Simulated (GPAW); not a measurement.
Records of electronic-structure calculations.

```json
{"subject": "Ni K-edge XANES of a NiO2 monolayer", "lattice_ang": [[-7.1, 2.4595, 0.0], [1.42, -7.3785, 0.0], [0.0, 0.0, 11.5]], "atoms": [["Ni", 0.0, 0.0, 0.5], ["Ni", 0.4286, 0.1429, 0.5], ["Ni", 0.8571, 0.2857, 0.5], ["Ni", 0.2857, 0.4286, 0.5], ["Ni", 0.7143, 0.5714, 0.5], ["Ni", 0.1429, 0.7143, 0.5], ["Ni", 0.5714, 0.8571, 0.5], ["O", 0.7619, 0.8095, 0.5826], ["O", 0.1905, 0.9524, 0.5826], ["O", 0.619, 0.0952, 0.5826], ["O", 0.0476, 0.2381, 0.5826], ["O", 0.4762, 0.381, 0.5826], ["O", 0.9048, 0.5238, 0.5826], ["O", 0.3333, 0.6667, 0.5826], ["O", 0.9524, 0.7619, 0.4174], ["O", 0.381, 0.9048, 0.4174], ["O", 0.8095, 0.0476, 0.4174], ["O", 0.2381, 0.1905, 0.4174], ["O", 0.6667, 0.3333, 0.4174], ["O", 0.0952, 0.4762, 0.4174], ["O", 0.5238, 0.619, 0.4174]], "method": "X-ray absorption from dipole matrix elements to empty bands, plane-wave PAW PBE (and 2 further levels or steps)", "program": "GPAW 26.7.0", "settings_of_one_run": "absorber element Ni, edge K, core hole XCH, cutoff 450 eV, 3×3×1 k-mesh, smearing width 0.04 eV, charge keyword -1 e, hole distance 7.514 Å, k mesh spectrum 3×3×1, empty bands 193, core width tabulated 1.44 eV", "cost": "6 runs, 20 min in all on 4 MPI ranks of Arm Neoverse V1, shared host (the runs of this entry)", "notes": "The run has no spin polarisation, although Ni can carry a moment. The mesh is coarse (0.32 Å⁻¹ between points), so small maxima may be mesh ripples.", "results": {"absorber_and_edge": "Ni K, atom 1 of the ground-state input (counted from 1)", "surroundings": "6 O at 1.90 Å (distorted octahedral)", "highest_intensity_below_24_ev": "18.8 eV above the zero, height 3.18", "photon_energy_of_the_zero_with_the_added_terms": "8331.3 eV (raw 8360.2 eV; uncertain by a few eV)"}}
```

[Logs are printed without paths, hosts, clocks, repeated set-up lines and the standing remarks that a program may print on its own settings, such as how far it seeks lower states.]

[Hosts, paths, dates, database ids (printed as entryN), source tags and the programs' standing remarks are cut or masked in the printed files.]

[Lists of maxima count a maximum above −3 eV only where it reaches 4 % of the highest in the window and stands out from its surroundings by 2 % of it (1.5 % where it reaches 55 %); shoulders and weaker maxima are passed over, and of the rest the first, up to two pre-edge ones and the few strongest are named.]
